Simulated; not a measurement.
## What other settings do to the phonons of CdC2 (built on the sites of a database entry of MgC2)

Wanted: the effect of changed and faulty phonon settings on CdC2 (built on the sites of a database entry of MgC2).

Method: DFT PBE, scalar-relativistic, plane waves, norm-conserving pseudopotentials.

The structure was built from a prototype and need not be the compound's stable phase.

**1. The starting structure**

It takes space group P4_2/mnm (No. 136, tetragonal). The conventional cell has a = 3.965 Å, b = 3.965 Å, c = 5.913 Å, α = 90.00°, β = 90.00°, γ = 90.00°. Nearest to Cd lie 2 C at 2.18 Å. Nearest to C lie 1 C at 1.25 Å and 1 Cd at 2.18 Å. Farther neighbours are not listed.

**2. Zone-centre response**

The cell comes from relaxations at this level that are not shown. The zone centre comes first: it holds the modes that light can see, as far as symmetry allows. The response to a homogeneous field gives the Born charges and the dielectric tensor.

The input, input.yaml:

```yaml
crystal:
  lattice:
    - [3.9651099776, 0.0, 0.0]
    - [0.0, 3.9651099776, 0.0]
    - [0.0, 0.0, 5.9125324408]
  atoms:
    - { symbol: Cd, position: [0.5, 0.5, 0.0] }
    - { symbol: Cd, position: [0.0, 0.0, 0.5] }
    - { symbol: C, position: [0.8884665355, 0.8884665355, 0.0] }
    - { symbol: C, position: [0.6115334645, 0.3884665355, 0.5] }
    - { symbol: C, position: [0.1115334645, 0.1115334645, 0.0] }
    - { symbol: C, position: [0.3884665355, 0.6115334645, 0.5] }
kpoints:
  mp_grid: { grid: [8, 8, 4] }
hamiltonian:
  xc: pbe
  pseudopotentials: { kind: nc }
scf:
  occupations: { method: fixed }
output:
  eigenvalues: true
phonons:
  method: dfpt
  dielectric: true
  rigid_motions: translations
```

Launch:

```
> dft run input.yaml --threads 8 --pin off --max-ram 14336MiB --backend cpu --events-out ev --progress --plain --runs-dir out
```

Numbers of over 12 decimals in the logs are rounded to 6 here.

The log of the run:

```text
Engine: dft, x86_64-unknown-linux-gnu
Pseudopotentials: kind: nc
Pseudopotential: Cd, nc, valence charge 20, recommended cutoff 1071 eV (normal), Cd.nc.paw
Pseudopotential: C, nc, valence charge 4, recommended cutoff 1115.666836 eV (normal), C.nc.paw
Functional definition: PBE
  parameter kappa = 0.804
  parameter beta = 0.066725
  exchange = pbe_x(kappa = kappa, mu = beta*pi^2/3)
  correlation = pbe_c(beta = beta)
Crystal: 6 atoms, lattice volume = 92.957 Å³
Basis set: ecut = 1115.666836 eV, 7829 PW (Γ), exchange–correlation on 96×96×144 points (8 copies of the dense FFT grid, shifted against one another)
Bands: 34, of which v1, the nominal top of the filled ones, is band 28 counted from 1 (27 counted from 0)
Symmetry: 16 space group operations
k-points: 132 of 256 (irreducible under 1 space group operation, time reversal used)
Non-local potential: Cd, projectors of the file, l = 0: 2, l = 1: 2, l = 2: 2, l = 3: 1
Non-local potential: C, projectors of the file, l = 0: 2, l = 1: 2
Initial density: superposition of atomic densities (chi_scale 0.1, normalization cell, long waves kept (reshape's long-wave potential 0.00 eV rms))
Initial wavefunctions: pseudopotential atomic-orbital guess
Functional: x = pbe(κ = 0.804, μ = 0.219515), c = pbe(β = 0.066725)
SCF iter   1: F=—  HF=-10187.797281 eV  |F-HF|=—  |Δ(HF+E_count)|=         —  Δρ=9.88e-2  dr2=9.43e0  ethr=3.10e-3  ⟨swp⟩=5.0  Hψ=17508  notcnv=0  defer=477
preconditioner: auto → Resta (q_TF=auto, 2.507 Å⁻¹)  ε∞=6.0  [insulator: Δε(μ)=4.098 eV  Ē_g=10.878 eV  n_scr=28 (ndim 8)  ℏωp=24.4 eV  f_vac=0.000  ε∞_Penn≈6.0]
SCF iter   2: F=—  HF=-10184.983008 eV  |F-HF|=—  |Δ(HF+E_count)|=    2.81e0  Δρ=4.38e-2  dr2=1.68e0  ethr=3.10e-3  ⟨swp⟩=3.0  Hψ=9255  notcnv=0  defer=302
SCF iter   3: F=—  HF=-10184.446898 eV  |F-HF|=—  |Δ(HF+E_count)|=   5.36e-1  Δρ=8.04e-3  dr2=3.44e-2  ethr=2.99e-3  ⟨swp⟩=3.0  Hψ=8861  notcnv=0  defer=460
SCF iter   4: F=—  HF=-10184.452568 eV  |F-HF|=—  |Δ(HF+E_count)|=   5.67e-3  Δρ=1.67e-3  dr2=3.78e-3  ethr=6.15e-5  ⟨swp⟩=3.1  Hψ=6352  notcnv=0  defer=528
SCF iter   5: F=—  HF=-10184.453390 eV  |F-HF|=—  |Δ(HF+E_count)|=   8.22e-4  Δρ=4.81e-4  dr2=1.50e-4  ethr=6.76e-6  ⟨swp⟩=3.0  Hψ=7451  notcnv=0  defer=528
SCF iter   6: F=—  HF=-10184.453581 eV  |F-HF|=—  |Δ(HF+E_count)|=   1.91e-4  Δρ=1.69e-4  dr2=1.72e-5  ethr=2.68e-7  ⟨swp⟩=2.2  Hψ=8095  notcnv=0  defer=528
SCF iter   7: F=—  HF=-10184.453588 eV  |F-HF|=—  |Δ(HF+E_count)|=   6.94e-6  Δρ=4.75e-5  dr2=1.37e-6  ethr=3.08e-8  ⟨swp⟩=2.0  Hψ=7833  notcnv=0  defer=512
SCF iter   8: F=—  HF=-10184.453606 eV  |F-HF|=—  |Δ(HF+E_count)|=   1.86e-5  Δρ=8.65e-6  dr2=8.80e-8  ethr=2.44e-9  ⟨swp⟩=2.9  Hψ=9374  notcnv=0  defer=470
SCF iter   9: F=—  HF=-10184.453607 eV  |F-HF|=—  |Δ(HF+E_count)|=   5.84e-8  Δρ=1.29e-6  dr2=9.72e-10  ethr=1.57e-10  ⟨swp⟩=2.1  Hψ=6818  notcnv=0  defer=470
SCF iter  10: F=-10184.453607 eV  HF=-10184.453607 eV  |F-HF|=5.46e-12  |Δ(HF+E_count)|=  8.93e-10  Δρ=2.51e-7  dr2=6.10e-11  ethr=1.00e-12  ⟨swp⟩=19.9  Hψ=39532  notcnv=0
SCF 1 converged in 10 iterations: F = -10184.453607 eV  dr2 = 6.10e-11
DFPT response loops at Γ: preconditioner auto → Resta (q_TF=auto, 2.507 Å⁻¹)  ε∞=4.4 (no band partly filled); β = 1.00, the filter's whole step (`scf.mixing.beta` (0.50) is not read by the response loops at its default; to damp them type it under 1.00, their step now; it binds the ground state too); Broyden in place of MSR1
── the response to a field inside a basis, on 8×8×4 k-points: an SCF that follows is theirs, and a resumed run solves both again ──
Bands: 29, of which v1, the nominal top of the filled ones, is band 28 counted from 1 (27 counted from 0)
k-points: 20 of 256
Initial density: handed on by an earlier stage of this run
Initial wavefunctions: pseudopotential atomic-orbital guess (no wavefunctions were taken with the density)
Eigensolver: Dense (20 Hₖ)
SCF iter   1: F=—  HF=-10184.394602 eV  |F-HF|=—  |Δ(HF+E_count)|=         —  Δρ=3.83e-4  dr2=1.57e-5  ethr=1.00e-1
preconditioner: auto → Resta (q_TF=auto, 2.507 Å⁻¹)  ε∞=7.2  [insulator: Δε(μ)=3.358 eV  Ē_g=9.766 eV  n_scr=28 (ndim 8)  ℏωp=24.4 eV  f_vac=0.027  ε∞_Penn≈7.2]
SCF iter   2: F=—  HF=-10184.394634 eV  |F-HF|=—  |Δ(HF+E_count)|=   3.14e-5  Δρ=1.95e-4  dr2=4.34e-6  ethr=2.80e-8
SCF iter   3: F=-10184.394647 eV  HF=-10184.394647 eV  |F-HF|=3.47e-8  |Δ(HF+E_count)|=   1.29e-5  Δρ=1.68e-5  dr2=9.57e-8  ethr=7.75e-9
SCF 1 converged in 3 iterations: F = -10184.394647 eV  dr2 = 9.57e-8
DFPT response loops at Γ: preconditioner auto → Resta (q_TF=auto, 2.507 Å⁻¹)  ε∞=4.2 (no band partly filled); β = 1.00, the filter's whole step (`scf.mixing.beta` (0.50) is not read by the response loops at its default; to damp them type it under 1.00, their step now; it binds the ground state too); Broyden in place of MSR1
SCF converged after 10 iterations
Free energy (F): -10184.453607 eV
Harris-Foulkes:  -10184.453607 eV  (|F-HF|=5.46e-12)
Internal energy: -10184.453607 eV  (E = F + TS)
E sigma→0 (E₀):  -10184.453607 eV
Fermi energy:    7.147601 eV
--- Per-component energies (eV) ---
  E_band       = -987.850882
  E_kinetic    = 3691.880899
  E_local      = -10236.192500  (includes V_loc(G=0)·N_el)
  E_nonlocal   = 338.508946
  E_hartree    = 3305.174033
  E_xc         = -1546.631611
  E_vxc        = -1392.396451  (∫ρ·V_xc dr)
  E_ewald      = -5737.193374
  E_smearing   = -0.000000  (= −TS)
  E_closure    = 0.000000  (closes the sum)
  Σ components = -10184.453607   (vs F -10184.453607, Δ=0.00e0)
--- Band table (eV; the first three rows and the last of 132) ---
  k-point 0: bands = [... 24 lower, 4.6241, 5.8156, 5.8156, 5.9844, 10.7764, 11.9425, 13.0396, 13.0396, ... 2 higher]
  k-point 1: bands = [... 24 lower, 5.3487, 5.7957, 5.7957, 6.2257, 10.9057, 11.7130, 12.8846, 12.8846, ... 2 higher]
  k-point 2: bands = [... 24 lower, 5.7747, 5.7747, 6.2061, 6.2061, 11.2628, 11.2628, 12.7505, 12.7505, ... 2 higher]
  k-point 131: bands = [... 24 lower, 4.1777, 4.1777, 6.7827, 6.7827, 11.8799, 11.8799, 12.0157, 12.0157, ... 2 higher]
--- Phonons (Γ-DFPT): 4 representative perturbations + reference, on 132 of 256 k-points (Σ response iterations 14) ---
  k mesh reduced under 1 symmetry operation, with k and −k counted as one. Each operation leaves every solved perturbation unchanged. A smaller set is not considered because the run solves the response to a homogeneous field
  ASR residual: 4.512e-4 → 0.000e0 eV/Å²; symmetrization residual: 3.432e-6 eV/Å²
  ASR residual per site (eV/Å²): 4.51e-4 4.51e-4 1.32e-4 1.32e-4 1.32e-4 1.32e-4
  Γ frequencies (cm⁻¹): -79.60 -79.60 -64.06 0.00 0.00 0.00 45.48 60.92 60.92 252.69 252.69 286.65 366.25 373.46 453.54 453.54 1946.97 1948.06
  ε∞ (high-frequency dielectric tensor):
        5.127209     0.000000     0.000000
        0.000000     5.127209     0.000000
        0.000000     0.000000     4.217124
  softest optical mode at Γ: -79.60 cm⁻¹; the repairs (sum rule, projections) moved no ω² at Γ by more than (2.10 cm⁻¹)²
  Born effective charges Z* (e; rows j = field, columns β = displacement):
    site 0:
         2.38037   -0.22148    0.00000
        -0.22148    2.38037    0.00000
         0.00000    0.00000    2.34278
    site 1:
         2.38037    0.22148    0.00000
         0.22148    2.38037    0.00000
         0.00000    0.00000    2.34278
    site 2:
        -1.19019    0.15814    0.00000
         0.15814   -1.19019    0.00000
         0.00000    0.00000   -1.17139
    site 3:
        -1.19019   -0.15814    0.00000
        -0.15814   -1.19019    0.00000
         0.00000    0.00000   -1.17139
    site 4:
        -1.19019    0.15814    0.00000
         0.15814   -1.19019    0.00000
         0.00000    0.00000   -1.17139
    site 5:
        -1.19019   -0.15814    0.00000
        -0.15814   -1.19019    0.00000
         0.00000    0.00000   -1.17139
  Z* charge neutrality: 1.539e-4 e pre-enforcement
  solved inside a basis spanned on kpoints, on 8×8×4 k-points, its susceptibility summed on 10×10×6: ε∞ is read to err by 1.7e-2, Z* by 2.4e-2 e (field_mesh: kpoints solves on kpoints); Z* is corrected for what the basis lacks
  optical modes at Γ without the LO–TO term, one row a degenerate level:
      ω (cm⁻¹)  modes    IR ((D/Å)²/amu)
        -79.60      2            15.8845
        -64.06      1            12.7954
         45.48      1             0.0000
         60.92      2             1.3713
        252.69      2             0.0000
        286.65      1             0.0000
        366.25      1             0.0000
        373.46      1             0.0000
        453.54      2             9.5875
       1946.97      1             0.0000
       1948.06      1             0.0000
  optical modes at Γ + LO–TO along q̂ = [1.0000, 0.0000, 0.0000]:
      ω (cm⁻¹)  modes    IR ((D/Å)²/amu)
        -79.60      1             7.9423
        -64.06      1            12.7954
         45.48      1             0.0000
         51.35      1             0.0721
         60.92      1             0.6856
        170.79      1             6.6478
        252.69      2             0.0000
        286.65      1             0.0000
[...]
optical modes at Γ + LO–TO along q̂ = [0.0000, 1.0000, 0.0000]:
      ω (cm⁻¹)  modes    IR ((D/Å)²/amu)
[...]
1948.06      1             0.0000
  optical modes at Γ + LO–TO along q̂ = [0.0000, 0.0000, 1.0000]:
      ω (cm⁻¹)  modes    IR ((D/Å)²/amu)
        -79.60      2            15.8845
         45.48      1             0.0000
         60.92      2             1.3713
        252.69      2             0.0000
        255.96      1            12.7954
        286.65      1             0.0000
        366.25      1             0.0000
        373.46      1             0.0000
        453.54      2             9.5875
       1946.97      1             0.0000
       1948.06      1             0.0000
```

Wall time 83 s (8 threads of Intel Xeon 6975P-C (Granite Rapids), shared host); peak memory 6 GiB.

This step gave:

| Property | Result |
| --- | --- |
| gap on the k-mesh | 3.096 eV |
| volume per atom | 15.49 Å³ |
| sum-rule residual before enforcement | 4.51e-4 eV/Å² |
| miss of the charge sum rule | 1.54e-4 e |
| estimated error of the dielectric tensor | 0.01745 |
| estimated error of the Born charges | 0.02359 e |
| point group | 4/mmm |
| highest optical mode at the zone centre (no LO-TO term) | 1948 cm⁻¹ |
| lowest optical zone-centre mode | -79.6 cm⁻¹ |
| mean high-frequency dielectric constant | 4.824 |
| largest Born charge (third of the trace) | 2.368 e |
| top of the zone-centre spectrum with the field | 1948 cm⁻¹ |

Without the LO-TO term. Patterns of degenerate modes are one choice out of their space. Modes at Γ, with each element's share of the kinetic energy (negative means imaginary):

| mode | frequency (cm⁻¹) | symmetry | Cd % | C % |
| --- | --- | --- | --- | --- |
| 1 | -79.6 | Eu | 35 | 65 |
| 2 | -79.6 | Eu | 35 | 65 |
| 3 | -64.1 | A2u | 18 | 82 |
| 4 | 0.0 | acoustic | 82 | 18 |
| 5 | 0.0 | acoustic | 82 | 18 |
| 6 | 0.0 | acoustic | 82 | 18 |
| 7 | 45.5 | B1u | 98 | 2 |
| 8 | 60.9 | Eu | 66 | 34 |
| 9 | 60.9 | Eu | 66 | 34 |
| 10 | 252.7 | Eg | 0 | 100 |
| 11 | 252.7 | Eg | 0 | 100 |
| 12 | 286.6 | B1u | 2 | 98 |
| 13 | 366.2 | B1g | 0 | 100 |
| 14 | 373.5 | A2g | 0 | 100 |
| 15 | 453.5 | Eu | 17 | 83 |
| 16 | 453.5 | Eu | 17 | 83 |
| 17 | 1947.0 | A1g | 0 | 100 |
| 18 | 1948.1 | B2g | 0 | 100 |

Displacements in mode 2 (-79.6 cm⁻¹), the largest set to 1:
```
Cd1  0.33 -0.31  0.00
Cd2 -0.13  0.05  0.00
C3  -0.97  1.00  0.00
C4   0.01  0.23  0.00
C5  -0.97  1.00  0.00
C6   0.01  0.23  0.00
```

Displacements in mode 10 (252.7 cm⁻¹), the largest set to 1:
```
Cd1  0.00  0.00  0.00
Cd2  0.00  0.00  0.00
C3   0.00  0.00 -0.95
C4   0.00  0.00 -1.00
C5   0.00  0.00  0.95
C6   0.00  0.00  1.00
```

Before it was imposed, the acoustic sum rule was missed by 4.5e-4 eV/Å² and the charge sum rule by 1.5e-4 e. Small misses are needed for a sound result but don't prove that mesh and cutoff are converged. The lowest optical mode is imaginary, 79.6i cm⁻¹, so the energy falls along it.

(Part 1 of 2 ends here.)

[Logs are printed without paths, hosts, clocks, repeated set-up lines and the standing remarks that a program may print on its own settings, such as how far it seeks lower states.]

[Hosts, paths, dates, database ids (printed as entryN), source tags and the programs' standing remarks are cut or masked in the printed files.]
